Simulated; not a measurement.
# Quasi-harmonic thermodynamics of MoS2 (P6_3/mmc)

Wanted: α(T), C_P(T) and B(T) of MoS2 in the quasi-harmonic approximation.

Program: an electronic-structure code. Level of theory: DFT LDA, scalar-relativistic, plane waves, PAW; PAW set soft_1. Results are calculated unless marked as measured.

The database entry behind the starting cell differs from later determinations by our own check (about 0.3 % long), so it need not match the best structure at ambient conditions.

## 1. Starting point

Symmetry: P6_3/mmc, No. 194, hexagonal system. The conventional cell has a = 3.169 Å, b = 3.169 Å, c = 12.324 Å, α = 90.00°, β = 90.00°, γ = 120.00°. Nearest to Mo lie 6 S at 2.41 Å. S has 3 Mo at 2.41 Å nearest. Farther neighbours and most contacts between anions are not listed.

## 2. A first coarse run

Before spending time, one coarse run tells the gap and the pressure of the starting cell.

File input.yaml:

```yaml
crystal:
  lattice:
    - [3.169, 0.0, 0.0]
    - [-1.5845, 2.7444345046, 0.0]
    - [0.0, 0.0, 12.324]
  atoms:
    - { symbol: Mo, position: [0.3333333333, 0.6666666667, 0.25] }
    - { symbol: Mo, position: [0.6666666667, 0.3333333333, 0.75] }
    - { symbol: S, position: [0.3333333333, 0.6666666667, 0.623] }
    - { symbol: S, position: [0.6666666667, 0.3333333333, 0.123] }
    - { symbol: S, position: [0.3333333333, 0.6666666667, 0.877] }
    - { symbol: S, position: [0.6666666667, 0.3333333333, 0.377] }
kpoints:
  mp_grid: { grid: [6, 6, 2] }
hamiltonian:
  xc: lda
  pseudopotentials: { kind: paw, paw: { folder: soft_1 }, xc_functional: pbe }
scf:
  occupations: { method: gaussian, width: 0.1 }
  lower_state_search: "off"
output:
  forces: true
  stress: true
  eigenvalues: true
```

On the command line:

```console
> dft run input.yaml --threads 18 --pin off --max-ram 92160MiB --backend cuda --events-out ev --progress --plain --runs-dir out
```

Numbers of over 12 decimals in the logs are rounded to 6 here.

The log of the run:

```text
Engine: dft, aarch64-unknown-linux-gnu
Pseudopotentials: kind: paw
Pseudopotential: Mo, paw, valence charge 14, recommended cutoff 420 eV (normal), soft_1/Mo.paw
Pseudopotential: S, paw, valence charge 6, recommended cutoff 420 eV (normal), soft_1/S.paw
Functional definition: SPW92
  exchange = slater_x
  correlation = pw_c
device memory: the entry about to start is reckoned to put 1.4 GiB on a device that reports 182.5 GiB free
GPU FFT provider: cuFFT
GPU libraries: cuBLAS 13.8.1, cuFFT 12.4.0, cuSOLVER 12.3.2
GPU matrix products: emulated (plane waves: as basis.precision tells), large ones in fixed point in workspaces of 1.00 GiB
Crystal: 6 atoms, lattice volume = 107.183 Å³
Basis set: ecut = 420 eV, 2081 PW (Γ)
Bands: 32, of which v1, the nominal top of the filled ones, is band 26 counted from 1 (25 counted from 0)
Symmetry: 24 space group operations
Space group: P63/mmc (ITA 194), of the structure as read, at distance tolerance 4.8e-5 Å
k-points: 14 of 72
Non-local potential: Mo, projectors of the file, l = 0: 3, l = 1: 2, l = 2: 2, l = 3: 1
Non-local potential: S, projectors of the file, l = 0: 2, l = 1: 2, l = 2: 1
PAW form: soft (Blöchl's): semilocal exchange-correlation on the pseudo side does not see the compensation charge
PAW frozen core: Mo, regenerated for the run's functional, and the local potential with it (the file was generated under x = pbe(κ = 0.804, μ = 0.219515), c = pbe(β = 0.066725))
PAW frozen core: S, regenerated for the run's functional, and the local potential with it (the file was generated under x = pbe(κ = 0.804, μ = 0.219515), c = pbe(β = 0.066725))
PAW one-centre angular grid: Mo, 590 points (default); XC on 64 Gauss nodes
PAW one-centre angular grid: S, 110 points (default); XC on 64 Gauss nodes
Initial density: superposition of atomic densities (chi_scale 0.1, normalization cell, long waves kept (reshape's long-wave potential 0.07 eV rms))
Initial wavefunctions: pseudopotential atomic-orbital guess
GPU buffer pool allocated for 51840 grid points (all kernels)
GPU transforms: local potential and band sums: pruned to the plane-wave sphere, on 24×24×90
Functional: x = slater, c = lda
SCF iter   1: F=—  HF=-13171.443107 eV  |F-HF|=—  |Δ(HF+E_count)|=         —  Δρ=6.03e-2  dr2=4.91e0  ethr=3.10e-3  ⟨swp⟩=7.6  Hψ=2271  notcnv=0
preconditioner: auto → Resta (q_TF=auto, 2.418 Å⁻¹)  ε∞=8.0  [insulator: Δε(μ)=0.722 eV  Ē_g=8.131 eV  σ=0.100 eV  W_gap=1.00  n_scr=26 (ndim 8)  ℏωp=21.5 eV  f_vac=0.001  D(μ)=0.00/eV (n_scr^D=0)  ε∞_Penn≈8.0]
SCF iter   2: F=—  HF=-13170.182421 eV  |F-HF|=—  |Δ(HF+E_count)|=    1.26e0  Δρ=3.06e-2  dr2=1.26e0  ethr=3.10e-3  ⟨swp⟩=2.4  Hψ=841  notcnv=0
SCF iter   3: F=—  HF=-13169.765190 eV  |F-HF|=—  |Δ(HF+E_count)|=   4.17e-1  Δρ=5.01e-3  dr2=4.52e-2  ethr=2.42e-3  ⟨swp⟩=2.6  Hψ=757  notcnv=0
SCF iter   4: F=—  HF=-13169.754782 eV  |F-HF|=—  |Δ(HF+E_count)|=   1.04e-2  Δρ=1.08e-3  dr2=1.39e-3  ethr=8.69e-5  ⟨swp⟩=2.1  Hψ=752  notcnv=0
SCF iter   5: F=—  HF=-13169.755185 eV  |F-HF|=—  |Δ(HF+E_count)|=   4.03e-4  Δρ=2.77e-4  dr2=1.66e-4  ethr=2.66e-6  ⟨swp⟩=2.4  Hψ=754  notcnv=0
SCF iter   6: F=—  HF=-13169.755223 eV  |F-HF|=—  |Δ(HF+E_count)|=   3.81e-5  Δρ=6.05e-5  dr2=5.80e-6  ethr=3.19e-7  ⟨swp⟩=2.1  Hψ=661  notcnv=0
SCF iter   7: F=—  HF=-13169.755263 eV  |F-HF|=—  |Δ(HF+E_count)|=   4.02e-5  Δρ=1.72e-5  dr2=6.56e-7  ethr=1.12e-8  ⟨swp⟩=3.1  Hψ=874  notcnv=0
SCF iter   8: F=-13169.755263 eV  HF=-13169.755263 eV  |F-HF|=1.89e-9  |Δ(HF+E_count)|=   6.36e-8  Δρ=3.77e-6  dr2=1.59e-8  ethr=1.92e-10  ⟨swp⟩=7.4  Hψ=2121  notcnv=0
SCF 1 converged in 8 iterations: F = -13169.755263 eV  dr2 = 1.59e-8
  greatest PAW one-centre occupation: 0.998 electrons in one spin orbital (limit 2), on the Mo atom at site 1 (counted from 0), in its partial waves of l = 0
SCF converged after 8 iterations
Free energy (F): -13169.755263 eV
Harris-Foulkes:  -13169.755263 eV  (|F-HF|=1.89e-9)
Internal energy: -13169.755263 eV  (E = F + TS)
E sigma→0 (E₀):  -13169.755263 eV
Fermi energy:    11.058774 eV
--- Per-component energies (eV) ---
  E_band       = -323.064640
  E_kinetic    = 1269.214501
  E_local      = -3931.219134  (includes V_loc(G=0)·N_el)
  E_nonlocal   = 448.243307
  E_hartree    = 1514.208287
  E_xc         = -703.825739
  E_vxc        = -771.292079  (∫ρ·V_xc dr)
  E_paw        = -8506.718540  (= ΣΔE_a)
  E_vpaw       = -366.430468  (= ΣTr[D̂ρ^β])
  E_aug_tail   = 0.000079  (compensation charges beyond the density's cutoff)
  E_ewald      = -3261.216446
  E_core_change = 1.558422  (= ΣΔE_core)
  E_smearing   = -0.000000  (= −TS)
  E_closure    = -0.000000  (closes the sum)
  Σ components = -13169.755263   (vs F -13169.755263, Δ=0.00e0)
--- Forces (eV/Å), atoms counted from 1 ---
  atom   1  Mo    -0.00000000    -0.00000000     0.00000000
  atom   2  Mo     0.00000000     0.00000000     0.00000000
  atom   3  S     -0.00000000     0.00000000     0.47584914
  atom   4  S      0.00000000    -0.00000000     0.47584914
  atom   5  S     -0.00000000     0.00000000    -0.47584914
  atom   6  S      0.00000000    -0.00000000    -0.47584914
  max |Σ_I F_I| component: 1.50e-17 eV/Å
--- Stress (GPa, compression-positive) ---
       -5.824111       0.000000       0.000000
        0.000000      -5.824111      -0.000000
        0.000000      -0.000000      -5.358597
  P = ⅓ Tr σ = -5.6689 GPa (-56.689 kbar)
--- Band table (eV; the first three rows and the last of 14) ---
  k-point 0: bands = [... 22 lower, 8.5226, 9.4593, 9.5018, 10.6631, 12.7417, 12.7417, 12.7694, 12.7694, ... 2 higher]
  k-point 1: bands = [... 22 lower, 8.4993, 8.4993, 10.3941, 10.3941, 12.7471, 12.7471, 12.7471, 12.7471, ... 2 higher]
  k-point 2: bands = [... 22 lower, 8.5980, 9.4368, 9.5295, 9.8814, 12.1043, 12.4714, 12.5010, 12.7002, ... 2 higher]
  k-point 13: bands = [... 22 lower, 7.8083, 7.8083, 9.9354, 9.9354, 11.6814, 11.6814, 12.8847, 12.8847, ... 2 higher]
```

Elapsed: 1.4 s, on 1 × NVIDIA GB200 with 18 threads of Arm Neoverse V2, shared host; peak memory 1.1 GiB; 2.1 s of CPU time.

Reading the cycles: dr2 is the Hartree energy of the density residual (eV), the measure of convergence; HF is the Harris–Foulkes estimate of the energy, which meets the free energy F at convergence.

A gap read on the k-mesh alone can miss the band edges.

Numbers from this step:

| Item | Value |
| --- | --- |
| pressure | -5.669 GPa |
| gap on the k-mesh | 0.8128 eV |
| volume per atom | 17.86 Å³/atom |

Force by atom:

| atom | x (eV/Å) | y (eV/Å) | z (eV/Å) | size |
| --- | --- | --- | --- | --- |
| Mo1 | 0.000 | 0.000 | 0.000 | 0.000 |
| Mo2 | 0.000 | 0.000 | 0.000 | 0.000 |
| S3 | 0.000 | 0.000 | 0.476 | 0.476 |
| S4 | 0.000 | 0.000 | 0.476 | 0.476 |
| S5 | 0.000 | 0.000 | -0.476 | 0.476 |
| S6 | 0.000 | 0.000 | -0.476 | 0.476 |

The start is under -5.7 GPa at this level and looks like an insulator or semiconductor on this mesh.

## 3. Finding the static equilibrium

The vibrations must be taken about the equilibrium of this functional, not about the starting cell, so the structure is relaxed.

input.yaml, as its differences from that of step 2:

```diff
@@ -13,3 +13,3 @@
 kpoints:
-  mp_grid: { grid: [6, 6, 2] }
+  mp_grid: { grid: [12, 12, 4] }
 hamiltonian:
@@ -18,3 +18,3 @@
 scf:
-  occupations: { method: gaussian, width: 0.1 }
+  occupations: { method: gaussian, width: 0.02 }
   lower_state_search: "off"
@@ -24 +24,6 @@
   eigenvalues: true
+relax:
+  adjacent_minimum: "off"
+  f_tol: 0.005
+  max_steps: 80
+  cell: { stress_tol: 0.05 }
```

The log of the run:

```text
[...]
Crystal: 6 atoms, lattice volume = 107.183 Å³
Basis set: ecut = 420 eV, 2081 PW (Γ)
Bands: 32, of which v1, the nominal top of the filled ones, is band 26 counted from 1 (25 counted from 0)
Symmetry: 24 space group operations
[...]
k-points: 57 of 576
[...]
SCF iter   1: F=—  HF=-13171.445554 eV  |F-HF|=—  |Δ(HF+E_count)|=         —  Δρ=6.04e-2  dr2=4.93e0  ethr=3.10e-3  ⟨swp⟩=8.9  Hψ=9949  notcnv=0
[...]
SCF iter   2: F=—  HF=-13170.182497 eV  |F-HF|=—  |Δ(HF+E_count)|=    1.26e0  Δρ=3.08e-2  dr2=1.28e0  ethr=3.10e-3  ⟨swp⟩=2.5  Hψ=3414  notcnv=0  defer=56
[...]
SCF iter   8: F=-13169.755878 eV  HF=-13169.755878 eV  |F-HF|=1.27e-9  |Δ(HF+E_count)|=   4.73e-5  Δρ=2.92e-6  dr2=1.16e-8  ethr=1.92e-10  ⟨swp⟩=9.5  Hψ=8621  notcnv=0
SCF 1 converged in 8 iterations: F = -13169.755878 eV  dr2 = 1.16e-8
[...]
relax step   1: F+E_penalty+E_count = -13169.75587849 eV  Δ(F+E_penalty+E_count) = +0.000e0 eV  max|allowed force component| = 4.799e-1 eV/Å  Δτ_max = 0.0000 Å  P = -5.666 GPa  Ω = 107.183 Å³  (8 SCF iters, dr2 threshold 1.00e-7 eV, accepted)
[...]
Crystal: 6 atoms, lattice volume = 97.935 Å³
Basis set: ecut = 420 eV, 1889 PW (Γ)
[...]
iter 1 solved again at ethr=3.27e-4 eV; its pass at ethr=3.10e-3 eV (dr2=1.70e-1 eV) is discarded
[...]
SCF iter   2: F=—  HF=-13169.777931 eV  |F-HF|=—  |Δ(HF+E_count)|=   2.86e-2  Δρ=3.97e-3  dr2=5.36e-2  ethr=3.27e-4  ⟨swp⟩=2.0  Hψ=2170  notcnv=0
[...]
SCF iter   7: F=-13169.767070 eV  HF=-13169.767070 eV  |F-HF|=1.04e-7  |Δ(HF+E_count)|=   4.81e-7  Δρ=7.51e-6  dr2=1.37e-7  ethr=1.15e-9  ⟨swp⟩=7.3  Hψ=8330  notcnv=0
SCF 2 converged in 7 iterations: F = -13169.767070 eV  dr2 = 1.37e-7
relax step   2: F+E_penalty+E_count = -13169.76706968 eV  Δ(F+E_penalty+E_count) = -1.119e-2 eV  max|allowed force component| = 1.460e-1 eV/Å  Δτ_max = 0.0546 Å  P = +3.348 GPa  Ω = 97.935 Å³  energy of the carried Pulay correction = +2.184e-3 eV  (7 SCF iters, dr2 threshold 6.00e-7 eV, accepted)
[...]
Crystal: 6 atoms, lattice volume = 102.832 Å³
[...]
SCF 3 converged in 7 iterations: F = -13169.831193 eV  dr2 = 8.85e-8
relax step   3: F+E_penalty+E_count = -13169.83119317 eV  Δ(F+E_penalty+E_count) = -6.412e-2 eV  max|allowed force component| = 4.564e-2 eV/Å  Δτ_max = 0.0435 Å  P = -0.488 GPa  Ω = 102.832 Å³  energy of the carried Pulay correction = +1.004e-3 eV  (7 SCF iters, dr2 threshold 6.00e-7 eV, accepted)
[...]
relax step   4: F+E_penalty+E_count = -13169.83254400 eV  Δ(F+E_penalty+E_count) = -1.351e-3 eV  max|allowed force component| = 2.368e-2 eV/Å  Δτ_max = 0.0103 Å  P = -0.164 GPa  Ω = 102.026 Å³  energy of the carried Pulay correction = +1.194e-3 eV  (6 SCF iters, dr2 threshold 6.00e-7 eV, accepted)
[...]
relax step   5: F+E_penalty+E_count = -13169.83262068 eV  Δ(F+E_penalty+E_count) = -7.668e-5 eV  max|allowed force component| = 1.850e-3 eV/Å  Δτ_max = 0.0005 Å  P = -0.003 GPa  Ω = 101.962 Å³  energy of the carried Pulay correction = +1.209e-3 eV  (6 SCF iters, dr2 threshold 1.35e-7 eV, accepted)
[...]
SCF 6 converged in 6 iterations: F = -13169.831501 eV  dr2 = 1.91e-13
relax step   6: F+E_penalty+E_count = -13169.83150082 eV  Δ(F+E_penalty+E_count) = +1.120e-3 eV  max|allowed force component| = 1.742e-3 eV/Å  Δτ_max = 0.0000 Å  P = -0.008 GPa  Ω = 101.962 Å³  stress off target by 1.82e-2 GPa  SCF on the basis re-selected at this cell (its energy is not comparable with the rows above)  (6 SCF iters)
basis re-selected at this cell: Δ(F+E_penalty+E_count) = +1.120e-3 eV, ΔP = -0.004 GPa vs the last step (what re-selecting the basis moved, of the pressure what is left beyond the Pulay correction that the steps carried, after the strain that the cell walked since its last selection, with what the two solves' SCF thresholds leave and, on support functions, any second-order correction that the steps lacked; it is no measure of the basis error at this ecutwfc). The dense FFT grid was sized anew with the basis: this SCF ran on 24×24×81 points, the steps before it on 24×24×90, so part of this shift can come from that change (see relax.cell in the input reference). [rest of the remark cut]
SCF converged after 6 iterations
Free energy (F): -13169.831501 eV
[...]
Internal energy: -13169.831501 eV  (E = F + TS)
E sigma→0 (E₀):  -13169.831501 eV
Fermi energy:    11.902874 eV
[...]
--- Forces (eV/Å), atoms counted from 1 ---
  atom   1  Mo     0.00000000    -0.00000000     0.00000000
  atom   2  Mo     0.00000000     0.00000000     0.00000000
  atom   3  S      0.00000000     0.00000000     0.00174167
  atom   4  S      0.00000000    -0.00000000     0.00174167
  atom   5  S      0.00000000     0.00000000    -0.00174167
  atom   6  S     -0.00000000    -0.00000000    -0.00174167
  max |Σ_I F_I| component: 2.78e-17 eV/Å
--- Stress (GPa, compression-positive) ---
       -0.002219       0.000000       0.000000
        0.000000      -0.002219       0.000000
        0.000000       0.000000      -0.018226
  P = ⅓ Tr σ = -0.0076 GPa (-0.076 kbar)
--- Band table (eV; the first three rows and the last of 57) ---
  k-point 0: bands = [... 22 lower, 9.3277, 10.1358, 10.3945, 11.5388, 13.6725, 13.6725, 13.7039, 13.7039, ... 2 higher]
  k-point 1: bands = [... 22 lower, 9.3194, 9.5287, 10.8574, 11.4694, 13.6726, 13.6726, 13.6910, 13.6910, ... 2 higher]
  k-point 2: bands = [... 22 lower, 9.2995, 9.2995, 11.2493, 11.2493, 13.6768, 13.6768, 13.6768, 13.6768, ... 2 higher]
  k-point 56: bands = [... 22 lower, 8.5432, 8.5432, 10.7272, 10.7272, 12.6163, 12.6163, 13.6963, 13.6963, ... 2 higher]
--- Relaxed structure (5 steps of the walk, 5 accepted, 1 SCFs on fresh bases) ---
  F+E_penalty+E_count = -13169.83150082 eV   max|allowed force component| = 1.742e-3 eV/Å   (the final SCF, on the basis selected at the relaxed cell)
  cell:  # Å, volume = 101.9616 Å³
    - [3.122260, 0, 0]
    - [-1.561130, 2.703957, 0]
    - [0, 0, 12.077242]
  atoms:
    - { symbol: Mo, position: [0.333333, 0.666667, 0.250000] }
    - { symbol: Mo, position: [0.666667, 0.333333, 0.750000] }
    - { symbol: S, position: [0.333333, 0.666667, 0.621304] }
    - { symbol: S, position: [0.666667, 0.333333, 0.121304] }
    - { symbol: S, position: [0.333333, 0.666667, 0.878696] }
    - { symbol: S, position: [0.666667, 0.333333, 0.378696] }
```

Elapsed: 4.5 s, on 1 × NVIDIA GB200 with 18 threads; peak memory 1.2 GiB; 12 s of CPU time.

Step by step:

| step | energy less that of the first step (eV) | largest force component (eV/Å) | pressure (GPa) | volume (Å³) |
| --- | --- | --- | --- | --- |
| 1 | 0.0000 | 0.4799 | -5.67 | 107.18 |
| 2 | -0.0112 | 0.1460 | 3.35 | 97.93 |
| 3 | -0.0753 | 0.0456 | -0.49 | 102.83 |
| 4 | -0.0767 | 0.0237 | -0.16 | 102.03 |
| 5 | -0.0767 | 0.0019 | 0.00 | 101.96 |
| 6* | -0.0756 | 0.0017 | -0.01 | 101.96 |

Relaxation steps marked * repeat the geometry before them on a plane-wave basis chosen anew for their cell, so energy and pressure can jump there.

The run keeps the 24 symmetry operations that it works with, so distortions that break them were not tested.

| conventional cell, symmetrised | before | after | change |
| --- | --- | --- | --- |
| a (Å) | 3.169 | 3.122 | -1.5 % |
| b (Å) | 3.169 | 3.122 | -1.5 % |
| c (Å) | 12.324 | 12.077 | -2.0 % |
| volume (Å³/atom) | 17.86 | 16.99 | -4.9 % |

The atoms that moved most (Å, as changes of fractional coordinates times the final cell):

| atom | dx | dy | dz | length |
| --- | --- | --- | --- | --- |
| S3 | 0.000 | 0.000 | -0.020 | 0.020 |
| S4 | 0.000 | 0.000 | -0.020 | 0.020 |
| S6 | 0.000 | 0.000 | 0.020 | 0.020 |
| S5 | 0.000 | 0.000 | 0.020 | 0.020 |

Final coordinates:

```cif
data_structure
_symmetry_space_group_name_H-M 'P 1'
_symmetry_Int_Tables_number 1
_cell_length_a 3.1223
_cell_length_b 3.1223
_cell_length_c 12.0772
_cell_angle_alpha 90.000
_cell_angle_beta 90.000
_cell_angle_gamma 120.000
_cell_volume 101.96
loop_
_atom_site_label
_atom_site_type_symbol
_atom_site_fract_x
_atom_site_fract_y
_atom_site_fract_z
_atom_site_occupancy
Mo1 Mo 0.33333 0.66667 0.25000 1
Mo2 Mo 0.66667 0.33333 0.75000 1
S3 S 0.33333 0.66667 0.62130 1
S4 S 0.66667 0.33333 0.12130 1
S5 S 0.33333 0.66667 0.87870 1
S6 S 0.66667 0.33333 0.37870 1
```

Numbers from this step:

```
pressure          : -0.007555 GPa
gap on the k-mesh : 0.7290 eV
volume per atom   : 16.99 Å³/atom
```

The relaxation ends with a largest force component of 0.0017 eV/Å and a pressure of -0.01 GPa.

## 4. Tight relaxation

The relaxation is repeated with tighter thresholds on force and stress, since phonons are sensitive to what is left; a change of mesh or smearing in the input moves the cell too.

input.yaml, the sections that differ from step 3:

```yaml
crystal:
  lattice:
    - [3.1222601964, 0.0, 0.0]
    - [-1.5611300982, 2.7039566473, 0.0]
    - [0.0, 0.0, 12.0772421668]
  atoms:
    - { symbol: Mo, position: [0.3333333333, 0.6666666667, 0.25] }
    - { symbol: Mo, position: [0.6666666667, 0.3333333333, 0.75] }
    - { symbol: S, position: [0.3333333333, 0.6666666667, 0.6213037887] }
    - { symbol: S, position: [0.6666666667, 0.3333333333, 0.1213037887] }
    - { symbol: S, position: [0.3333333333, 0.6666666667, 0.8786962113] }
    - { symbol: S, position: [0.6666666667, 0.3333333333, 0.3786962113] }
scf:
  occupations: { method: fixed }
  lower_state_search: "off"
relax:
  adjacent_minimum: "off"
  f_tol: 0.001
  max_steps: 60
  cell: { stress_tol: 0.01 }
# kpoints, hamiltonian, output: as in step 3
```

The log of the run:

```text
[...]
Crystal: 6 atoms, lattice volume = 101.962 Å³
Basis set: ecut = 420 eV, 1997 PW (Γ)
Bands: 32, of which v1, the nominal top of the filled ones, is band 26 counted from 1 (25 counted from 0)
Symmetry: 24 space group operations
[...]
k-points: 57 of 576
[...]
cell:  # Å, volume = 101.9603 Å³
    - [3.122282, 0.0, 0.0]
    - [-1.561141, 2.703976, 0.0]
    - [0.0, 0.0, 12.076914]
  atoms:
    - { symbol: Mo, position: [0.333333, 0.666667, 0.250000] }
    - { symbol: Mo, position: [0.666667, 0.333333, 0.75] }
    - { symbol: S, position: [0.333333, 0.666667, 0.621308] }
    - { symbol: S, position: [0.666667, 0.333333, 0.121308] }
    - { symbol: S, position: [0.333333, 0.666667, 0.878692] }
    - { symbol: S, position: [0.666667, 0.333333, 0.378692] }
[key lines of the parts left out:]
SCF converged after 10 iterations
Free energy (F): -13169.831501 eV
Fermi energy:    11.539466 eV
P = ⅓ Tr σ = 0.0006 GPa (0.006 kbar)
```

Wall time 3.3 s (1 × NVIDIA GB200 with 18 threads); peak memory 1.2 GiB.

Little changed from the start: no atom moved by 0.005 Å and no cell edge by 0.1 %.

This step gave:

```yaml
pressure: 6.36e-4 GPa
gap_on_the_k_mesh: 0.7289 eV
```

The residual pressure is 6.4e-4 GPa, small enough for phonons.

[end of part 1 of 2]

[Logs are printed without paths, hosts, clocks, repeated set-up lines and the standing remarks that a program may print on its own settings, such as how far it seeks lower states.]

[Hosts, paths, dates, database ids (printed as entryN), source tags and the programs' standing remarks are cut or masked in the printed files.]

[A step with changed settings may run another functional than the one named; its input shows which.]
